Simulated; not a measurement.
Planning a run of the program on SnS2/ZrS2 (heterobilayer). The input:

```yaml
crystal:
  lattice:
    - [3.6582323272, 0.0, 0.0]
    - [-1.8291161636, 3.1681221283, 0.0]
    - [0.0, 0.0, 40.8]
  atoms:
    - { symbol: Sn, position: [0.0, 0.0, 0.4283232498] }
    - { symbol: S, position: [0.3333333333, 0.6666666667, 0.4646774042] }
    - { symbol: S, position: [0.6666666667, 0.3333333333, 0.3919392988] }
    - { symbol: Zr, position: [0.3333333333, 0.6666666667, 0.5724804249] }
    - { symbol: S, position: [0.6666666667, 0.3333333333, 0.6080607012] }
    - { symbol: S, position: [0.0, 0.0, 0.5369328294] }
  periodic: [true, true, false]
kpoints:
  mp_grid: { grid: [6, 6, 1] }
hamiltonian:
  xc: pbe
  pseudopotentials: { kind: paw, paw: { folder: soft_1 } }
scf:
  occupations: { method: fixed }
  convergence: { dr2_threshold: 1.0e-10 }
gw:
  n_empty_bands: 697
  ecut_chi: 75.0
  qp_bands: [v2, c2]
  qp_kpoints: band_edges
  screening: { model: contour_deformation }
```

```sh
dft run input.yaml --threads 4 --pin off --max-ram 17510MiB --backend cpu --events-out ev --progress --plain --runs-dir out
```

Question: How long will it take on 4 threads of Arm Neoverse V1, shared host, and how much memory?

It took 17 min; on shared hardware allow 8.4 min to 34 min. Peak host memory was 9.4 GiB. The sizes that set the cost: 9161 plane waves a state, 7 irreducible k points, 722 bands summed, 735 plane waves in the screening and 15 SCF cycles.

The screening grows as filled bands × empty bands × pairs of k points, times the square of the screening basis for the matrix.

[Paths, hosts, dates, memory and timing lines, banners, echoed tables and standing remarks are left out of the program output.]

[Logs are printed without paths, hosts, clocks, repeated set-up lines and the standing remarks that a program may print on its own settings, such as how far it seeks lower states.]

[Runs of the session that timed out or met a known fault of the program may be left out.]

[Cells called generated may have been cut or substituted from an entry of the Crystallography Open Database or the Materials Project.]

[Hosts, paths, dates, database ids (printed as entryN), source tags and the programs' standing remarks are cut or masked in the printed files.]
